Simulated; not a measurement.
## Simulated STM of V monolayer on Os(0001), started ferromagnetic

Wanted: filled- and empty-state images of V monolayer on Os(0001), started ferromagnetic.

Method: plane-wave DFT, PBE, built-in PAW, in the first sound run; inputs show where later runs differ.

### Step 1. The starting structure

The cell holds 10 atoms: 8 Os and 2 V. Its edges and angles: a = 5.480 Å, b = 2.740 Å, c = 25.653 Å, α = 90.0°, β = 90.0°, γ = 60.0°. Vacuum lies along c.

### Step 2. Relaxation

The structure is relaxed first, because levels and dipoles at a surface follow the positions of the outer atoms.

Input file input.yaml:

```yaml
crystal:
  lattice:
    - [5.48, 0.0, 0.0]
    - [1.37, 2.3729096064, 0.0]
    - [0.0, 0.0, 25.65292]
  atoms:
    - { symbol: Os, position: [0.0, 0.0, 0.3313462951] }
    - { symbol: Os, position: [0.5, 0.0, 0.3313462951] }
    - { symbol: Os, position: [0.33333333, 0.66666667, 0.4156731475] }
    - { symbol: Os, position: [0.83333333, 0.66666667, 0.4156731475] }
    - { symbol: Os, position: [0.0, 0.0, 0.5] }
    - { symbol: Os, position: [0.5, 0.0, 0.5] }
    - { symbol: Os, position: [0.33333333, 0.66666667, 0.5843268525] }
    - { symbol: Os, position: [0.83333333, 0.66666667, 0.5843268525] }
    - { symbol: V, position: [0.0, 0.0, 0.6686537049], spin: 3.0 }
    - { symbol: V, position: [0.5, 0.0, 0.6686537049], spin: 3.0 }
magnetization:
  spin_polarized: true
kpoints:
  mp_grid: { grid: [6, 12, 1] }
hamiltonian:
  xc: pbe
scf:
  occupations: { method: fermi_dirac, width: 0.1 }
  convergence: { dr2_threshold: 1.0e-08 }
efield:
  axis: 3
  dipole_correction: true
  ramp_position: 0.97
  ramp_width: 0.06
relax:
  f_tol: 0.015
  max_steps: 90
  constraints: [{ sites: [0, 1, 2, 3] }]
output:
  write_potential: true
  write_density: true
  volumetric_format: npy
```

Launch:

```console
dft run input.yaml --threads 8 --pin off --max-ram 12288MiB --backend cpu --events-out ev --progress --plain --runs-dir out
```

Numbers of over 12 decimals in the logs are rounded to 6 here.

The program printed:

```text
Engine: dft, aarch64-unknown-linux-gnu
Pseudopotentials: kind: paw
Pseudopotential: Os, paw, valence charge 16, recommended cutoff 420 eV (normal), Os.paw
Pseudopotential: V, paw, valence charge 13, recommended cutoff 420 eV (normal), V.paw
Functional definition: PBE
  parameter kappa = 0.804
  parameter beta = 0.066725
  exchange = pbe_x(kappa = kappa, mu = beta*pi^2/3)
  correlation = pbe_c(beta = beta)
Crystal: 10 atoms, lattice volume = 333.579 Å³
Basis set: ecut = 420 eV, 6495 PW (Γ), exchange–correlation on 80×40×360 points (8 copies of the dense FFT grid, shifted against one another)
Bands: 96, of which v1, the nominal top of the filled ones, is band 77 counted from 1 (76 counted from 0)
Symmetry: 4 space group operations
k-points: 25 of 72 (time reversal used)
Non-local potential: Os, projectors of the file, l = 0: 3, l = 1: 2, l = 2: 2, l = 3: 1
Non-local potential: V, projectors of the file, l = 0: 3, l = 1: 2, l = 2: 3, l = 3: 1
PAW form: soft (Blöchl's): semilocal exchange-correlation on the pseudo side does not see the compensation charge
PAW one-centre angular grid: Os, 590 points (default); XC on 64 Gauss nodes
PAW one-centre angular grid: V, 590 points (default); XC on 64 Gauss nodes
Initial density: superposition of atomic densities (neutral atoms: chi_scale 0, normalization atom)
Starting moments: Σ|m| = 6 μB on 2 of 10 sites
Initial wavefunctions: pseudopotential atomic-orbital guess
Functional: x = pbe(κ = 0.804, μ = 0.219515), c = pbe(β = 0.066725)
SCF iter   1: F=—  HF=-96897.592141 eV  |F-HF|=—  |Δ(HF+E_count)|=         —  Δρ=2.98e-2 (↑2.98e-2 ↓2.64e-2)  dr2=3.60e1  dr2_m=1.13e0  M=4.283 μB ∫|m|=5.176 μB  β_m=1.00  ethr=3.10e-3  p=0.000 e·Å  D=4.90e-8 V/Å  ΔV_dip=-0.00 eV  dr2_dipole=8.65e0  V_vac-E_F(+/−)=6.96/6.96 eV  ⟨swp⟩=8.6  Hψ=21795  notcnv=0
Mixer restart at iter 1: flushing history
efield: sawtooth ramp at fractional position 0.9700 (set: `efield.ramp_position`, or a place that a band, a saddle search or an elastic batch's reference lends), width 0.0600; the density the first Hamiltonian is built on has a dipole p = 0.000 e·Å; the dipole correction subtracts the counter field D = 4.90e-8 V/Å, which shifts the + side's vacuum level by -0.00 eV against the − side's; the planar-averaged density in the ramp window peaks in size at 1.5e-6 e/Å³
preconditioner: auto → LDOS  [metal: Δε(μ)=0.003 eV  Ē_g=5.767 eV  σ=0.100 eV  W_gap=0.01  n_scr=62 (ndim 8)  ℏωp=17.5 eV  f_vac=0.512  D(μ)=10.31/eV (n_scr^D=62)]
spin=Collinear: LDOS preconditioning applied to the charge; magnetization (m = ρ↑ − ρ↓) channel mixes plain (no charge-response kernel on spin).
SCF iter   2: F=—  HF=-96896.094712 eV  |F-HF|=—  |Δ(HF+E_count)|=    1.50e0  Δρ=1.31e-2 (↑1.31e-2 ↓1.23e-2)  dr2=1.50e1  dr2_m=2.13e-2  M=4.108 μB ∫|m|=5.162 μB  β_m=0.40  ethr=3.10e-3  p=0.018 e·Å  D=9.70e-3 V/Å  ΔV_dip=-0.25 eV  dr2_dipole=3.05e0  V_vac-E_F(+/−)=6.23/6.47 eV  ⟨swp⟩=2.1  Hψ=8020  notcnv=0  defer=54
density mixer auto → msr1: a metal under ldos (density of states about μ 1.82 of a free-electron gas's, 62 screened modes)
SCF iter   3: F=—  HF=-96895.750162 eV  |F-HF|=—  |Δ(HF+E_count)|=   3.45e-1  Δρ=8.80e-3 (↑7.44e-3 ↓8.80e-3)  dr2=1.42e0  dr2_m=1.39e-1  M=3.772 μB ∫|m|=4.861 μB  β_m=0.61  ethr=3.10e-3  p=0.053 e·Å  D=2.90e-2 V/Å  ΔV_dip=-0.74 eV  dr2_dipole=1.38e-1  V_vac-E_F(+/−)=5.10/5.85 eV  ⟨swp⟩=2.3  Hψ=7535  notcnv=0  defer=54
SCF iter   4: F=—  HF=-96896.284297 eV  |F-HF|=—  |Δ(HF+E_count)|=   5.34e-1  Δρ=2.81e-3 (↑2.62e-3 ↓2.81e-3)  dr2=7.02e-2  dr2_m=1.80e-2  M=3.389 μB ∫|m|=4.239 μB  β_m=0.65  ethr=9.24e-4  p=0.070 e·Å  D=3.80e-2 V/Å  ΔV_dip=-0.97 eV  dr2_dipole=2.21e-2  V_vac-E_F(+/−)=4.49/5.46 eV  ⟨swp⟩=2.4  Hψ=7182  notcnv=0  defer=40
SCF iter   5: F=—  HF=-96896.549776 eV  |F-HF|=—  |Δ(HF+E_count)|=         —  Δρ=1.04e-2 (↑1.04e-2 ↓1.03e-2)  dr2=1.22e-1  dr2_m=3.25e-1  M=2.488 μB ∫|m|=3.051 μB  β_m=0.65  ethr=4.56e-5  p=0.072 e·Å  D=3.92e-2 V/Å  ΔV_dip=-1.01 eV  dr2_dipole=6.40e-2  V_vac-E_F(+/−)=4.40/5.40 eV  ⟨swp⟩=2.7  Hψ=8977  notcnv=0  defer=40
SCF iter   6: F=—  HF=-96896.533911 eV  |F-HF|=—  |Δ(HF+E_count)|=   1.59e-2  Δρ=4.70e-3 (↑3.37e-3 ↓4.70e-3)  dr2=1.58e-1  dr2_m=4.30e-2  M=2.244 μB ∫|m|=2.659 μB  β_m=0.72  ethr=4.56e-5  p=0.078 e·Å  D=4.22e-2 V/Å  ΔV_dip=-1.08 eV  dr2_dipole=1.59e-2  V_vac-E_F(+/−)=4.24/5.32 eV  ⟨swp⟩=2.8  Hψ=7593  notcnv=0  defer=40
SCF iter   7: F=—  HF=-96896.530050 eV  |F-HF|=—  |Δ(HF+E_count)|=   3.86e-3  Δρ=1.32e-3 (↑1.17e-3 ↓1.32e-3)  dr2=2.61e-2  dr2_m=4.08e-3  M=2.049 μB ∫|m|=2.302 μB  β_m=0.86  ethr=4.56e-5  p=0.070 e·Å  D=3.82e-2 V/Å  ΔV_dip=-0.98 eV  dr2_dipole=7.50e-3  V_vac-E_F(+/−)=4.32/5.29 eV  ⟨swp⟩=2.2  Hψ=7587  notcnv=0  defer=37
SCF iter   8: F=—  HF=-96896.533097 eV  |F-HF|=—  |Δ(HF+E_count)|=   3.05e-3  Δρ=5.20e-4 (↑5.20e-4 ↓4.46e-4)  dr2=4.71e-3  dr2_m=2.03e-4  M=1.975 μB ∫|m|=2.125 μB  β_m=0.74  ethr=1.70e-5  p=0.065 e·Å  D=3.51e-2 V/Å  ΔV_dip=-0.90 eV  dr2_dipole=5.99e-4  V_vac-E_F(+/−)=4.43/5.33 eV  ⟨swp⟩=3.0  Hψ=8736  notcnv=0  defer=25
SCF iter   9: F=—  HF=-96896.532501 eV  |F-HF|=—  |Δ(HF+E_count)|=   5.96e-4  Δρ=1.92e-4 (↑1.87e-4 ↓1.92e-4)  dr2=1.56e-3  dr2_m=4.55e-5  M=1.962 μB ∫|m|=2.100 μB  β_m=0.63  ethr=3.06e-6  p=0.063 e·Å  D=3.41e-2 V/Å  ΔV_dip=-0.87 eV  dr2_dipole=3.11e-4  V_vac-E_F(+/−)=4.45/5.32 eV  ⟨swp⟩=2.5  Hψ=8103  notcnv=0  defer=25
SCF iter  10: F=—  HF=-96896.532427 eV  |F-HF|=—  |Δ(HF+E_count)|=   7.45e-5  Δρ=1.13e-4 (↑7.93e-5 ↓1.13e-4)  dr2=3.32e-4  dr2_m=2.39e-5  M=1.956 μB ∫|m|=2.085 μB  β_m=0.64  ethr=1.01e-6  p=0.062 e·Å  D=3.35e-2 V/Å  ΔV_dip=-0.86 eV  dr2_dipole=2.13e-4  V_vac-E_F(+/−)=4.47/5.33 eV  ⟨swp⟩=2.2  Hψ=6867  notcnv=0  defer=21
SCF iter  11: F=—  HF=-96896.532476 eV  |F-HF|=—  |Δ(HF+E_count)|=   4.86e-5  Δρ=6.52e-5 (↑5.88e-5 ↓6.52e-5)  dr2=3.76e-5  dr2_m=1.00e-5  M=1.946 μB ∫|m|=2.066 μB  β_m=0.71  ethr=2.16e-7  p=0.060 e·Å  D=3.27e-2 V/Å  ΔV_dip=-0.84 eV  dr2_dipole=2.43e-5  V_vac-E_F(+/−)=4.49/5.33 eV  ⟨swp⟩=2.5  Hψ=7216  notcnv=0  defer=22
SCF iter  12: F=—  HF=-96896.532493 eV  |F-HF|=—  |Δ(HF+E_count)|=   1.77e-5  Δρ=1.72e-5 (↑1.72e-5 ↓1.67e-5)  dr2=1.76e-6  dr2_m=5.28e-7  M=1.939 μB ∫|m|=2.055 μB  β_m=0.75  ethr=2.44e-8  p=0.060 e·Å  D=3.24e-2 V/Å  ΔV_dip=-0.83 eV  dr2_dipole=2.41e-8  V_vac-E_F(+/−)=4.50/5.33 eV  ⟨swp⟩=2.5  Hψ=7291  notcnv=0  defer=22
[...]
SCF iter   8: F=—  HF=-96896.564041 eV  |F-HF|=—  |Δ(HF+E_count)|=   2.11e-6  Δρ=1.81e-5 (↑1.55e-5 ↓1.81e-5)  dr2=1.04e-5  dr2_m=5.45e-7  M=2.088 μB ∫|m|=2.264 μB  β_m=0.74  ethr=1.59e-8  p=0.062 e·Å  D=3.38e-2 V/Å  ΔV_dip=-0.87 eV  dr2_dipole=7.01e-6  V_vac-E_F(+/−)=4.47/5.34 eV  ⟨swp⟩=2.2  Hψ=7102  notcnv=0  defer=28
SCF iter   9: F=—  HF=-96896.564044 eV  |F-HF|=—  |Δ(HF+E_count)|=   2.44e-6  Δρ=8.62e-6 (↑5.74e-6 ↓8.62e-6)  dr2=3.22e-6  dr2_m=7.91e-8  M=2.089 μB ∫|m|=2.265 μB  β_m=0.73  ethr=6.78e-9  p=0.062 e·Å  D=3.39e-2 V/Å  ΔV_dip=-0.87 eV  dr2_dipole=2.00e-6  V_vac-E_F(+/−)=4.47/5.34 eV  ⟨swp⟩=2.5  Hψ=6651  notcnv=0  defer=28
SCF iter  10: F=—  HF=-96896.564044 eV  |F-HF|=—  |Δ(HF+E_count)|=   5.63e-7  Δρ=3.67e-6 (↑3.23e-6 ↓3.67e-6)  dr2=3.44e-7  dr2_m=9.72e-9  M=2.090 μB ∫|m|=2.267 μB  β_m=0.62  ethr=2.09e-9  p=0.063 e·Å  D=3.40e-2 V/Å  ΔV_dip=-0.87 eV  dr2_dipole=6.09e-8  V_vac-E_F(+/−)=4.47/5.34 eV  ⟨swp⟩=2.6  Hψ=7419  notcnv=0  defer=28
SCF iter  11: F=—  HF=-96896.564044 eV  |F-HF|=—  |Δ(HF+E_count)|=   4.42e-8  Δρ=1.03e-6 (↑7.86e-7 ↓1.03e-6)  dr2=6.46e-9  dr2_m=1.35e-9  M=2.090 μB ∫|m|=2.267 μB  β_m=0.70  ethr=2.23e-10  p=0.063 e·Å  D=3.40e-2 V/Å  ΔV_dip=-0.87 eV  dr2_dipole=1.95e-9  V_vac-E_F(+/−)=4.47/5.34 eV  ⟨swp⟩=3.0  Hψ=8402  notcnv=0  defer=28
SCF iter  12: F=—  HF=-96896.564044 eV  |F-HF|=—  |Δ(HF+E_count)|=   2.66e-8  Δρ=5.57e-7 (↑3.57e-7 ↓5.57e-7)  dr2=4.32e-9  dr2_m=3.14e-10  M=2.090 μB ∫|m|=2.267 μB  β_m=0.69  ethr=4.20e-12  p=0.063 e·Å  D=3.40e-2 V/Å  ΔV_dip=-0.87 eV  dr2_dipole=1.20e-9  V_vac-E_F(+/−)=4.47/5.34 eV  ⟨swp⟩=3.4  Hψ=10027  notcnv=0  defer=28
SCF iter  13: F=—  HF=-96896.564044 eV  |F-HF|=—  |Δ(HF+E_count)|=   7.09e-9  Δρ=4.24e-7 (↑3.95e-7 ↓4.24e-7)  dr2=1.68e-8  dr2_m=1.30e-10  M=2.090 μB ∫|m|=2.267 μB  β_m=0.85  ethr=2.81e-12  p=0.063 e·Å  D=3.40e-2 V/Å  ΔV_dip=-0.87 eV  dr2_dipole=8.83e-9  V_vac-E_F(+/−)=4.47/5.34 eV  ⟨swp⟩=2.3  Hψ=6057  notcnv=0  defer=28
SCF iter  14: F=-96896.564044 eV  HF=-96896.564044 eV  |F-HF|=9.02e-10  |Δ(HF+E_count)|=   1.73e-9  Δρ=1.32e-7 (↑8.03e-8 ↓1.32e-7)  dr2=7.57e-10  dr2_m=1.48e-11  M=2.090 μB ∫|m|=2.267 μB  ethr=2.81e-12  p=0.063 e·Å  D=3.40e-2 V/Å  ΔV_dip=-0.87 eV  dr2_dipole=3.43e-10  V_vac-E_F(+/−)=4.47/5.34 eV  ⟨swp⟩=6.7  Hψ=27425  notcnv=0
SCF 4 converged in 14 iterations: F = -96896.564044 eV  dr2 = 7.57e-10
relax step   4: F+E_penalty+E_count = -96896.56404417 eV  Δ(F+E_penalty+E_count) = -1.342e-2 eV  max|allowed force component| = 1.461e-2 eV/Å  Δτ_max = 0.0477 Å  (14 SCF iters, accepted)
NSCF: frozen V_eff on 25 k-points
the search or the solves at the SCF's close seem to have found levels that the self-consistency loop had missed (the run counts 2). By its estimate they hold under 1e-12 electrons; where the run keeps them, the occupations were computed again with them
WARN: The output density's exchange-correlation potential varies sharply where the density is thin. Do not read a vacuum level from v_tot or v_xc, or from such a field of the output density. On a cell that repeats whose density bears no net charge and no dipole along the vacuum's axis use v_es (v_loc + v_h of the components); under efield.dipole_correction with no amplitude use v_es + v_field, which holds any externa [...]
an SCF from antiferromagnetic starting moments (0.00, 0.00, 0.00, 0.00, 0.00, 0.00, 0.00, 0.00, -3.00, 3.00 Bohr magnetons, atom by atom) was not made, so that it is not known whether that order lies lower: the deck asks for what bars it, or types moments that do (magnetization.spin_polarized, in the input reference, names some of the keys), or the run goes by scf.lower_state_search: light, the default, which as a rule tries one only behind a close that has lost an order of both signs, or on which an open d or half-filled 4f shell of a PAW file has lost a moment that was set nearer to Hund's than to what is left; [rest of the remark cut]
SCF converged after 14 iterations
Magnetization: 2.0900 μB (78.0450 up, 75.9550 down)
Absolute magnetization: 2.2678 μB (∫|ρ↑−ρ↓|, with the PAW one-centre terms)
Spin contamination: 0.2297 ħ² per cell (⟨S²⟩ above its minimum at these occupations)
Per-site moments (μB) at R_I (Å): [(-0.010395, 1.105477), (-0.010395, 1.105477), (0.00433559, 1.100977), (0.00433559, 1.100977), (0.00279118, 1.100977), (0.00279118, 1.100977), (-0.026113, 1.091584), (-0.026113, 1.091584), (0.775594, 1.091584), (0.775594, 1.091584)]
Free energy (F): -96896.564044 eV
Harris-Foulkes:  -96896.564044 eV  (|F-HF|=9.02e-10)
Internal energy: -96896.226684 eV  (E = F + TS)
E sigma→0 (E₀):  -96896.395364 eV
Entropy (-TS):   -0.337360 eV (-33.736 meV/atom)
Fermi energy:    7.299077 eV
Dipole field:    D = 0.034011 V/Å  (p = 0.062698 e·Å, saw-weighted, corrected)
Work function:   Φ+ = 4.4680 eV   Φ− = 5.3405 eV
Levels:          The Fermi level and band energies are counted from a zero that moves with the ramp; work functions are not
--- Per-component energies (eV) ---
  E_band       = -3419.376700
  E_kinetic    = 5156.147566
  E_local      = -254884.506043  (includes V_loc(G=0)·N_el)
  E_nonlocal   = -104.350544
  E_hartree    = 125538.548634
  E_xc         = -2387.462722
  E_vxc        = -2593.507618  (∫ρ·V_xc dr)
  E_paw        = -74319.577879  (= ΣΔE_a)
  E_vpaw       = -2071.097342  (= ΣTr[D̂ρ^β])
  E_aug_tail   = -0.000157  (compensation charges beyond the density's cutoff)
  E_efield     = 0.001066  (sawtooth field / dipole correction)
  E_vefield    = 0.847583  (∫n·V_field dr)
  E_ewald      = 104104.973395
  E_smearing   = -0.337360  (= −TS)
  E_closure    = -0.000000  (closes the sum)
  Σ components = -96896.564044   (vs F -96896.564044, Δ=0.00e0)
--- Forces (eV/Å), atoms counted from 1 ---
  atom   1  Os    -0.00000006     0.00000004     0.71316378
  atom   2  Os    -0.00000006     0.00000004     0.71316378
  atom   3  Os     0.00000015    -0.00000009    -0.71703970
  atom   4  Os     0.00000015    -0.00000009    -0.71703970
  atom   5  Os    -0.00000010     0.00000006     0.01460913
  atom   6  Os    -0.00000010     0.00000006     0.01460913
  atom   7  Os    -0.00000003     0.00000002    -0.01103461
  atom   8  Os    -0.00000003     0.00000002    -0.01103461
  atom   9  V      0.00000005    -0.00000003     0.00029560
  atom  10  V      0.00000005    -0.00000003     0.00029560
  max |Σ_I F_I| component: 1.16e-5 eV/Å
--- Band table (eV; the first three rows and the last of 50) ---
  k-point 0 ↑: bands = [... 73 lower, 6.7688, 6.8159, 7.0251, 7.0251, 7.0847, 7.5709, 7.8342, 7.8342, ... 15 higher]
  k-point 1 ↑: bands = [... 73 lower, 6.5517, 6.6782, 6.8430, 6.9972, 7.0744, 7.1593, 7.3038, 7.6329, ... 15 higher]
  k-point 2 ↑: bands = [... 73 lower, 6.3502, 6.3547, 6.5533, 6.6716, 6.8803, 6.9527, 7.1396, 7.1505, ... 15 higher]
  k-point 24 ↓: bands = [... 73 lower, 7.1949, 7.3651, 7.3651, 7.5779, 7.5779, 7.9605, 7.9605, 8.7042, ... 15 higher]
--- Relaxed structure (4 steps of the walk, 3 accepted, 0 SCFs on fresh bases) ---
  F+E_penalty+E_count = -96896.56404417 eV   max|allowed force component| = 1.461e-2 eV/Å
  atoms:
    - { symbol: Os, position: [0.0, 0.0, 0.331346] }
    - { symbol: Os, position: [0.500000, 0.0, 0.331346] }
    - { symbol: Os, position: [0.33333333, 0.66666667, 0.415673] }
    - { symbol: Os, position: [0.83333333, 0.66666667, 0.415673] }
    - { symbol: Os, position: [1.1168878084602316e-9, -1.1168878084602298e-9, 0.499473] }
    - { symbol: Os, position: [0.500000, -1.116887808460231e-9, 0.499473] }
    - { symbol: Os, position: [0.333333, 0.666667, 0.586089] }
    - { symbol: Os, position: [0.833333, 0.666667, 0.586089] }
    - { symbol: V, position: [-1.842785794491164e-8, 1.842785794491162e-8, 0.668784] }
    - { symbol: V, position: [0.500000, 1.8427857944911626e-8, 0.668784] }
```

It took 3.9 min on 8 threads of Arm Neoverse N1, shared host; peak memory 2.2 GiB; 30 min of CPU time.

Step by step:

| step | energy less that of the first step (eV) | largest force component (eV/Å) |
| --- | --- | --- |
| 1 | 0.0000 | 0.5923 |
| 2 | -0.0181 | 0.2529 |
| 3 | 0.0143 | 0.5711 |
| 4 | -0.0315 | 0.0146 |

Relaxation step 3 was tried and not accepted.

The run keeps the 4 symmetry operations that it works with, so distortions that break them were not tested.

The atoms that moved most (Å):

```csv
atom,dx,dy,dz,length
Os7,0.000,0.000,0.045,0.045
Os8,0.000,0.000,0.045,0.045
Os5,0.000,0.000,-0.014,0.014
Os6,0.000,0.000,-0.014,0.014
```

Numbers from this step:

```
energy at zero smearing        : -96896.3954 eV
total moment                   : 2.090 μB
work function, upper face      : 4.468 eV
work function, lower face      : 5.340 eV
dipole along the normal        : 0.06270 e·Å
step between the vacuum levels : -0.8725 eV
```

Site moment by atom:

| atom | site moment (μB) |
| --- | --- |
| Os1 | -0.010 |
| Os2 | -0.010 |
| Os3 | 0.004 |
| Os4 | 0.004 |
| Os5 | 0.003 |
| Os6 | 0.003 |
| Os7 | -0.026 |
| Os8 | -0.026 |
| V9 | 0.776 |
| V10 | 0.776 |

The relaxation took 4 steps and lowered the energy by 0.032 eV; the largest force on the free atoms ends at 0.015 eV/Å.

The work function of the upper face is 4.47 eV.

(Continued in part 2 of 5.)

[Logs are printed without paths, hosts, clocks, repeated set-up lines and the standing remarks that a program may print on its own settings, such as how far it seeks lower states.]

[Hosts, paths, dates, database ids (printed as entryN), source tags and the programs' standing remarks are cut or masked in the printed files.]
